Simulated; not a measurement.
## As (honeycomb bilayer): band edges against the vacuum level

How far do hybrids and GW move each band edge of As (honeycomb bilayer) on an absolute scale?

Calculated with an electronic-structure code; density functionals and G0W0, plane waves, PAW, Coulomb interaction cut off across the vacuum.

## (1) The starting structure

The cell holds 4 atoms: 4 As. Its edges and angles: a = 3.614 Å, b = 3.614 Å, c = 34.100 Å, α = 90.0°, β = 90.0°, γ = 120.0°. Regions: layer 1 (As-hc), 2 atoms (2 As); layer 2 (As-hc), 2 atoms (2 As). Vacuum lies along c.

As a file:

```cif
data_structure
_symmetry_space_group_name_H-M 'P 1'
_symmetry_Int_Tables_number 1
_cell_length_a 3.6140
_cell_length_b 3.6140
_cell_length_c 34.1000
_cell_angle_alpha 90.000
_cell_angle_beta 90.000
_cell_angle_gamma 120.000
_cell_volume 385.71
loop_
_atom_site_label
_atom_site_type_symbol
_atom_site_fract_x
_atom_site_fract_y
_atom_site_fract_z
_atom_site_occupancy
As1 As 0.33333 0.66667 0.46069 1
As2 As 0.66667 0.33333 0.42017 1
As3 As 0.00000 0.00000 0.57983 1
As4 As 0.66667 0.33333 0.53946 1
```

The structure was relaxed with PBE-D3(BJ). In the band run's own cell and settings the largest force is 0.10 eV/Å. The runs that relaxed it are not among those shown. The Coulomb interaction is cut off across the vacuum.

## (2) PBE, 6×6×1 mesh

Levels along a band path, at the cheap level, show where the edges lie and whether the meshes to come will hold them.

This step: DFT, PBE, plane waves, PAW; PAW set soft_1.

Input file input.yaml:

```yaml
crystal:
  lattice:
    - [3.614021696, 0.0, 0.0]
    - [-1.807010848, 3.1298345985, 0.0]
    - [0.0, 0.0, 34.1]
  atoms:
    - { symbol: As, position: [0.3333333333, 0.6666666667, 0.4606872782] }
    - { symbol: As, position: [0.6666666667, 0.3333333333, 0.4201710997] }
    - { symbol: As, position: [0.0, 0.0, 0.5798289003] }
    - { symbol: As, position: [0.6666666667, 0.3333333333, 0.5394617589] }
  periodic: [true, true, false]
kpoints:
  mp_grid: { grid: [6, 6, 1] }
  band_path:
    path:
      - [0, 0, 0]
      - [0.5, 0, 0]
      - [0.3333333333333, 0.3333333333333, 0]
      - [0, 0, 0]
    npoints: 10
hamiltonian:
  xc: pbe
  pseudopotentials: { kind: paw, paw: { folder: soft_1 } }
scf:
  occupations: { method: fermi_dirac, width: 0.02 }
  n_extra_bands: 5
output:
  eigenvalues: true
  forces: true
  stress: true
  write_density: true
  write_potential: true
  elf: true
  volumetric_format: npy
```

Started as:

```
$ dft run input.yaml --threads 4 --pin off --max-ram 17510MiB --backend cpu --events-out ev --progress --plain --runs-dir out
```

Numbers of over 12 decimals in the logs are rounded to 6 here.

The log of the run:

```text
scf.n_extra_bands = 5 over 30 filled bands (N_el = 60.0): the run solves 35 bands
Engine: dft, aarch64-unknown-linux-gnu
Pseudopotentials: kind: paw
Pseudopotential: As, paw, valence charge 15, recommended cutoff 420 eV (normal), soft_1/As.paw
Functional definition: PBE
  parameter kappa = 0.804
  parameter beta = 0.066725
  exchange = pbe_x(kappa = kappa, mu = beta*pi^2/3)
  correlation = pbe_c(beta = beta)
Crystal: 4 atoms, lattice volume = 385.715 Å³
Basis set: ecut = 420 eV, 7433 PW (Γ), exchange–correlation on 50×50×480 points (8 copies of the dense FFT grid, shifted against one another)
Bands: 35, of which v1, the nominal top of the filled ones, is band 30 counted from 1 (29 counted from 0)
Symmetry: 6 space group operations
Space group: P3m1 (ITA 156), of the structure as read, at distance tolerance 7.3e-5 Å
k-points: 7 of 36 (time reversal used)
Non-local potential: As, projectors of the file, l = 0: 2, l = 1: 2, l = 2: 3, l = 3: 1
PAW form: soft (Blöchl's): semilocal exchange-correlation on the pseudo side does not see the compensation charge
PAW one-centre angular grid: As, 590 points (default); XC on 64 Gauss nodes
Initial density: superposition of atomic densities (neutral atoms: chi_scale 0, normalization atom)
Initial wavefunctions: pseudopotential atomic-orbital guess
Functional: x = pbe(κ = 0.804, μ = 0.219515), c = pbe(β = 0.066725)
iter 1 solved again at ethr=8.98e-4 eV; its pass at ethr=3.10e-3 eV (dr2=5.39e-1 eV) is discarded
SCF iter   1: F=—  HF=-19424.540718 eV  |F-HF|=—  |Δ(HF+E_count)|=         —  Δρ=1.32e-2  dr2=5.41e-1  ethr=8.98e-4  ⟨swp⟩=1.9  Hψ=1598  notcnv=0
preconditioner: auto → Resta (q_TF=auto, 2.001 Å⁻¹)  ε∞=2.0  [insulator: Δε(μ)=0.677 eV  Ē_g=8.659 eV  σ=0.020 eV  W_gap=1.00  n_scr=20 (ndim 8)  ℏωp=8.5 eV  f_vac=0.726  D(μ)=0.00/eV (n_scr^D=0)  ε∞_Penn≈2.0  vacuum switching on, ρ_ref=5.4e-3 e/Å³]
SCF iter   2: F=—  HF=-19424.488184 eV  |F-HF|=—  |Δ(HF+E_count)|=   5.25e-2  Δρ=7.12e-3  dr2=2.16e-1  ethr=8.98e-4  ⟨swp⟩=3.3  Hψ=460  notcnv=0
SCF iter   3: F=—  HF=-19424.580182 eV  |F-HF|=—  |Δ(HF+E_count)|=   9.20e-2  Δρ=4.71e-3  dr2=1.48e0  ethr=3.61e-4  ⟨swp⟩=4.1  Hψ=628  notcnv=0  defer=6  recentre
SCF iter   4: F=—  HF=-19424.472507 eV  |F-HF|=—  |Δ(HF+E_count)|=   1.08e-1  Δρ=1.17e-3  dr2=4.58e-2  ethr=3.61e-4  ⟨swp⟩=4.3  Hψ=641  notcnv=0  defer=5
SCF iter   5: F=—  HF=-19424.468009 eV  |F-HF|=—  |Δ(HF+E_count)|=   4.50e-3  Δρ=6.14e-4  dr2=1.37e-3  ethr=7.64e-5  ⟨swp⟩=4.1  Hψ=383  notcnv=0  defer=7
SCF iter   6: F=—  HF=-19424.468546 eV  |F-HF|=—  |Δ(HF+E_count)|=   5.37e-4  Δρ=2.01e-4  dr2=1.30e-4  ethr=2.28e-6  ⟨swp⟩=3.0  Hψ=353  notcnv=0  defer=5
SCF iter   7: F=—  HF=-19424.468649 eV  |F-HF|=—  |Δ(HF+E_count)|=   1.04e-4  Δρ=3.29e-5  dr2=4.43e-6  ethr=2.17e-7  ⟨swp⟩=2.9  Hψ=334  notcnv=0  defer=5
SCF iter   8: F=—  HF=-19424.468675 eV  |F-HF|=—  |Δ(HF+E_count)|=   2.60e-5  Δρ=1.13e-5  dr2=4.71e-7  ethr=7.39e-9  ⟨swp⟩=4.0  Hψ=537  notcnv=0  defer=5
SCF iter   9: F=-19424.468676 eV  HF=-19424.468676 eV  |F-HF|=2.30e-9  |Δ(HF+E_count)|=   7.06e-7  Δρ=2.98e-6  dr2=4.90e-8  ethr=1.67e-10  ⟨swp⟩=19.3  Hψ=2624  notcnv=0
SCF 1 converged in 9 iterations: F = -19424.468676 eV  dr2 = 4.90e-8
  Residual-converged pass: ⟨swp⟩=1.1  Hψ=274  notcnv=0  max |occ|·‖R‖ = 6.8e-9 eV (tolerance 1.0e-8 eV)  dr2=4.90e-8  dr2_onsite=3.27e-8  max |Δocc| = 1.5e-19
[...]
NSCF: frozen V_eff on 31 k-points
SCF converged after 9 iterations
Free energy (F): -19424.468676 eV
Harris-Foulkes:  -19424.468676 eV  (|F-HF|=2.30e-9)
Internal energy: -19424.468676 eV  (E = F + TS)
E sigma→0 (E₀):  -19424.468676 eV
Entropy (-TS):   -0.000000 eV (-0.000 meV/atom)
Fermi energy:    -4.424928 eV
--- Per-component energies (eV) ---
  E_band       = -1830.629337
  E_kinetic    = 385.801586
  E_local      = -181200.357462  (includes V_loc(G=0)·N_el)
  E_nonlocal   = -1571.866498
  E_hartree    = 90648.656608
  E_xc         = -279.926728
  E_vxc        = -292.471975  (∫ρ·V_xc dr)
  E_paw        = -8053.481293  (= ΣΔE_a)
  E_vpaw       = -449.025399  (= ΣTr[D̂ρ^β])
  E_aug_tail   = -0.000027  (compensation charges beyond the density's cutoff)
  E_ewald      = 80646.705138
  E_smearing   = -0.000000  (= −TS)
  E_closure    = -0.000000  (closes the sum)
  Σ components = -19424.468676   (vs F -19424.468676, Δ=0.00e0)
--- Forces (eV/Å), atoms counted from 1 ---
  atom   1  As     0.00000000    -0.00000000    -0.07720165
  atom   2  As     0.00000000     0.00000000    -0.09646551
  atom   3  As    -0.00000000     0.00000000     0.10065727
  atom   4  As    -0.00000000    -0.00000000     0.07300296
  max |Σ_I F_I| component: 6.93e-6 eV/Å
--- 2D stress c σ (N/m, compression-positive) ---
        1.697282      -0.000000       0.000000
       -0.000000       1.697282       0.000000
        0.000000       0.000000       0.000000
  P = ½ c Tr σ = 1.6973 N/m
--- Band table (eV; the first three rows and the last of 7) ---
  k-point 0: bands = [... 26 lower, -5.5659, -5.3576, -5.3576, -4.7913, -3.5975, -2.4815, -2.1148, -2.1148, ... 1 higher]
  k-point 1: bands = [... 26 lower, -6.3016, -6.2580, -5.9787, -4.7344, -3.1810, -2.8472, -1.5880 (-1.5880°), -1.2457, ... 1 higher]
  k-point 2: bands = [... 26 lower, -7.1475, -6.8304, -6.4708, -5.9411, -4.1156, -3.0225, -1.6310, -1.4101, ... 1 higher]
  k-point 6: bands = [... 26 lower, -8.1281, -7.5698, -7.3507, -6.7663, -3.6004, -3.2235, -1.4324, -0.5179, ... 1 higher]
  ° read free of the cell's end (the report's vacuum.weakly_bound_levels)
```

The job ended after 7.6 s (4 threads of Arm Neoverse V1, shared host; peak memory 0.78 GiB).

Reading the cycles: dr2 is the Hartree energy of the density residual (eV), the measure of convergence; HF is the Harris–Foulkes estimate of the energy, which meets the free energy F at convergence.

Numbers from this step:

* filled bands: 30
* gap: 0.3905 eV
* valence top at: k = (0.067, 0.067, 0.000)
* conduction bottom at: k = (0.350, 0.000, 0.000)
* least direct gap: 1.194 eV
* cell height: 34.1 Å
* thickness between outer atoms: 5.444 Å
* ionisation potential (top face): 4.587 eV
* electron affinity (top face): 4.197 eV

The gap is indirect, with the least direct gap 0.80 eV higher.

Planar mean of the electrostatic potential energy against height above the sheet's middle:

| height above the sheet's middle (Å) | planar mean of the electrostatic potential energy (eV) |
| --- | --- |
| -9 | -0.0765 |
| -8 | -0.0766 |
| -7 | -0.0770 |
| -6 | -0.0831 |
| -5 | -0.161 |
| -4 | -1.32 |
| -3 | -6.90 |
| -2 | -11.3 |
| -1 | -7.09 |
| 0 | -1.96 |
| 1 | -6.95 |
| 2 | -11.2 |
| 3 | -6.77 |
| 4 | -1.17 |
| 5 | -0.00912 |
| 6 | 0.0699 |
| 7 | 0.0760 |
| 8 | 0.0764 |
| 9 | 0.0765 |

## (3) HSE06, 6×6×1 mesh

HSE06 mixes in a quarter of exact exchange at short range. Exchange couples all pairs of k points, which makes a full band path dear, so levels are read on the mesh and at chosen points.

This step: DFT, HSE06, plane waves, PAW; PAW set soft_1.

input.yaml, as its differences from that of step 2:

```diff
@@ -15,12 +15,13 @@
     path:
-      - [0, 0, 0]
-      - [0.5, 0, 0]
-      - [0.3333333333333, 0.3333333333333, 0]
-      - [0, 0, 0]
-    npoints: 10
+      - [0.0, 0.0, 0.0]
+      - [0.5, 0.0, 0.0]
+      - [0.3333333333, 0.3333333333, 0.0]
+      - [0.0666666667, 0.0666666667, 0.0]
+      - [0.35, 0.0, 0.0]
+    npoints: 1
 hamiltonian:
-  xc: pbe
+  xc: hse06
   pseudopotentials: { kind: paw, paw: { folder: soft_1 } }
 scf:
-  occupations: { method: fermi_dirac, width: 0.02 }
+  occupations: { method: fixed }
   n_extra_bands: 5
@@ -28,4 +29,2 @@
   eigenvalues: true
-  forces: true
-  stress: true
   write_density: true
```

The log of the run:

```text
[...]
davidson cushion auto → on  (no smearing: the cushion is to keep the highest requested band from converging to the state above it; pin scf.eigensolver.cushion to override)
Crystal: 4 atoms, lattice volume = 385.715 Å³
Basis set: ecut = 420 eV, 7433 PW (Γ)
Bands: 35, of which v1, the nominal top of the filled ones, is band 30 counted from 1 (29 counted from 0)
[... 1 set-up line left out ...]
[...]
k-points: 7 of 36 (time reversal used)
[...]
SCF iter   9: F=-19424.469944 eV  HF=-19424.469950 eV  |F-HF|=6.11e-6  |Δ(HF+E_count)|=   4.04e-5  Δρ=3.21e-5  dr2=5.12e-6  ethr=8.07e-7  ⟨swp⟩=4.0  Hψ=612  notcnv=0
SCF 1 stopped early in 9 iterations: F = -19424.469944 eV  dr2 = 5.12e-6
[...]
hybrid SCF converged: 2 outer / 14 inner (+9 warm-up), last move |dexx| = 2.71e-6 eV, tail = 1.85e-7 eV
Stability not checked: this state was not tested for a lower state beside it, because the functional holds exact exchange (a hybrid, or Hartree-Fock), whose exchange loop this test does not read (fock_operator; see scf.lower_state_search)
Free energy (F): -19428.918866 eV
Frozen-core exchange: fock
[...]
Internal energy: -19428.918866 eV  (E = F + TS)
E sigma→0 (E₀):  -19428.918866 eV
Fermi energy:    -5.040710 eV
[...]
--- Band table (eV; the first three rows and the last of 7) ---
  k-point 0: bands = [... 26 lower, -6.0412, -5.8116, -5.8116, -5.0407, -3.2924, -2.2145, -1.8239, -1.8239, ... 1 higher]
  k-point 1: bands = [... 26 lower, -6.8501, -6.7920, -6.4875, -5.0678, -2.9580, -2.6186, -1.2394, -0.8526, ... 1 higher]
  k-point 2: bands = [... 26 lower, -7.7780, -7.4324, -7.0072, -6.4210, -3.9780, -2.8284, -1.3418, -1.0452, ... 1 higher]
  k-point 6: bands = [... 26 lower, -8.8706, -8.2372, -8.0029, -7.3563, -3.4698, -3.0351, -1.0677, -0.1026, ... 1 higher]
  the weakly bound empty levels are not read free of the cell's end (exact_exchange)
```

The job ended after 2.2 min (4 threads; peak memory 4.9 GiB).

Numbers from this step:

| Property | Result |
| --- | --- |
| gap | 0.8375 eV |
| valence top at | k = (0.067, 0.067, 0.000) |
| conduction bottom at | k = (0.350, 0.000, 0.000) |
| least direct gap | 1.748 eV |
| cell height | 34.1 Å |
| thickness between outer atoms | 5.444 Å |
| ionisation potential (top face) | 4.911 eV |
| electron affinity (top face) | 4.073 eV |
| exact-exchange fraction | 0.25 |

The gap stands +0.45 eV against PBE.

## (4) G0W0@PBE, 259 bands, 6×6×1 mesh

G0W0 replaces the xc potential by the self-energy, built once from these orbitals. Only a window of levels is corrected, while the sums run over the empty bands that the input names. This step takes PAW set soft_1 files.

This step: G0W0 on PBE, plane waves, PAW; PAW set soft_1.

Input file input.yaml:

```yaml
crystal:
  lattice:
    - [3.614021696, 0.0, 0.0]
    - [-1.807010848, 3.1298345985, 0.0]
    - [0.0, 0.0, 34.1]
  atoms:
    - { symbol: As, position: [0.3333333333, 0.6666666667, 0.4606872782] }
    - { symbol: As, position: [0.6666666667, 0.3333333333, 0.4201710997] }
    - { symbol: As, position: [0.0, 0.0, 0.5798289003] }
    - { symbol: As, position: [0.6666666667, 0.3333333333, 0.5394617589] }
  periodic: [true, true, false]
kpoints:
  mp_grid: { grid: [6, 6, 1] }
hamiltonian:
  xc: pbe
  pseudopotentials: { kind: paw, paw: { folder: soft_1 } }
scf:
  occupations: { method: fixed }
gw:
  n_empty_bands: 229
  ecut_chi: 41
  qp_bands: [v2, c2]
  qp_kpoints: band_edges
  screening: { model: contour_deformation }
```

The log of the run:

```text
[...]
Crystal: 4 atoms, lattice volume = 385.715 Å³
Basis set: ecut = 420 eV, 7433 PW (Γ)
Bands: 36, of which v1, the nominal top of the filled ones, is band 30 counted from 1 (29 counted from 0)
[... 1 set-up line left out ...]
[...]
k-points: 7 of 36 (time reversal used)
[...]
1    32     -2.8471    -9.1753    -3.2099   -12.9354  0.7387    -2.2876    -2.2969  root
[...]
6    29     -7.3506   -15.6160     2.2787   -13.1415  0.6886    -7.5473    -7.5464  root
     6    30     -6.7661   -15.8219     1.9847   -13.7062  0.7120    -6.8997    -6.8971  root
     6    31     -3.6002    -7.8323    -3.1050   -11.3033  0.7378    -3.2328    -3.2343  root
     6    32     -3.2234    -8.1447    -3.2084   -11.7877  0.7389    -2.7839    -2.7888  root
[key lines of the parts left out:]
SCF converged after 10 iterations
Free energy (F): -19424.468667 eV
Fermi energy:    -4.734252 eV
```

Wall time 1.8 min (4 threads); peak memory 2.5 GiB.

Numbers from this step:

```yaml
bands_summed: 259
plane_waves_in_the_screening_matrix: 209
g0w0_gap_on_the_mesh: 1.078 eV
k_of_the_valence_top: 0, 0.1667, 0
k_of_the_conduction_bottom: 0, 0.3333, 0
starting_gap_on_the_mesh: 0.6188 eV
least_direct_g0w0_gap_on_the_computed_points: 1.928 eV
```

The gap on the mesh goes from 0.62 eV to 1.08 eV, a correction of +0.46 eV. Between the two edge states, bare exchange in place of the xc potential would open the gap by 4.36 eV, and correlation takes back 3.90 eV. The start differs from the 0.39 eV found before because this mesh misses an edge.

## (5) G0W0@PBE, 598 bands, 6×6×1 mesh

Another rung: the empty bands reach about as high as the screening cutoff, so the two stay in balance.

input.yaml, as its differences from that of step 4:

```diff
@@ -18,5 +18,6 @@
   occupations: { method: fixed }
+  convergence: { dr2_threshold: 1.0e-10 }
 gw:
-  n_empty_bands: 229
-  ecut_chi: 41
+  n_empty_bands: 568
+  ecut_chi: 75.0
   qp_bands: [v2, c2]
```

The log of the run:

```text
[...]
Crystal: 4 atoms, lattice volume = 385.715 Å³
Basis set: ecut = 420 eV, 7433 PW (Γ)
Bands: 36, of which v1, the nominal top of the filled ones, is band 30 counted from 1 (29 counted from 0)
[... 1 set-up line left out ...]
[...]
k-points: 7 of 36 (time reversal used)
[...]
3    32     -3.4609    -8.4148    -3.4165   -12.0654  0.7457    -3.2237    -3.2268  root
     6    29     -7.3507   -15.6160     2.0201   -13.1415  0.6878    -7.8130    -7.8051  root *
     6    30     -6.7661   -15.8219     1.6953   -13.7062  0.7078    -7.1937    -7.1865  root *
     6    31     -3.6002    -7.8323    -3.2814   -11.3033  0.7357    -3.4117    -3.4107  root *
     6    32     -3.2234    -8.1447    -3.3963   -11.7877  0.7369    -2.9755    -2.9768  root *
[key lines of the parts left out:]
SCF converged after 15 iterations
Free energy (F): -19424.468667 eV
Fermi energy:    -4.734271 eV
```

Run time: 11 min. Hardware: 4 threads; peak memory 7 GiB.

Numbers from this step:

```yaml
bands_summed: 598
plane_waves_in_the_screening_matrix: 607
g0w0_gap_on_the_mesh: 1.199 eV
k_of_the_valence_top: 0, 0.1667, 0
k_of_the_conduction_bottom: 0, 0.3333, 0
starting_gap_on_the_mesh: 0.6188 eV
least_direct_g0w0_gap_on_the_computed_points: 1.955 eV
```

Against the run with 6×6×1 mesh, 229 empty bands, screening to 41 eV, PAW set soft_1 files, the gap moves by +0.12 eV.

## (6) Edges on one scale

Energies in eV below the vacuum level of the top face. Times are wall times on 4 threads of Arm Neoverse V1, shared host, good to a factor of about two.

| level | mesh | ionisation potential | electron affinity | difference | time |
| --- | --- | --- | --- | --- | --- |
| PBE | 6×6×1 | 4.59 | 4.20 | 0.39 | 7.6 s |
| HSE06 | 6×6×1 | 4.91 | 4.07 | 0.84 | 2.2 min |
| G0W0@PBE, 259 bands | 6×6×1 | 4.83 | 3.75 | 1.08 | 1.8 min |
| G0W0@PBE, 598 bands | 6×6×1 | 5.14 | 3.94 | 1.20 | 11 min |

## (7) What came out

```
PBE                                           : IP 4.59 eV, EA 4.20 eV
HSE06                                         : IP 4.91 eV, EA 4.07 eV
G0W0@PBE, 598 bands (short of the band limit) : IP 5.14 eV, EA 3.94 eV
estimated G0W0 limit                          : IP 5.38 eV, EA 4.09 eV
known limits                                  : not at the basis limit; coarse mesh for a sheet; no spin-orbit coupling
```

From 259 to 598 bands the ionisation potential grows by +0.31 eV while the gap changes by +0.12 eV. A line in one over the bands estimates limits of 5.38 eV and 4.09 eV. The sheet has a dipole: the vacuum levels of its two faces differ (by 0.15 eV in one of the runs), so the bottom face's values shift. The 6×6×1 mesh misses a band edge: over a band path and the mesh of a run apart the PBE gap is 0.39 eV, so the G0W0 gap over the zone may lie about 0.23 eV below its value on the mesh. Absolute G0W0 levels, the valence edge above all, usually converge more slowly with bands than the gap, and all values hold for this one mesh. The mesh in the plane is coarse for a sheet; gap and any exciton binding can still move on denser ones. The many-body steps are scalar-relativistic: spin-orbit coupling is not in them.

[Paths, hosts, dates, memory and timing lines, banners, echoed tables and standing remarks are left out of the program output.]

[Logs are printed without paths, hosts, clocks, repeated set-up lines and the standing remarks that a program may print on its own settings, such as how far it seeks lower states.]

[Runs of the session that timed out or met a known fault of the program may be left out.]

[Cells called generated may have been cut or substituted from an entry of the Crystallography Open Database or the Materials Project.]

[Hosts, paths, dates, database ids (printed as entryN), source tags and the programs' standing remarks are cut or masked in the printed files.]
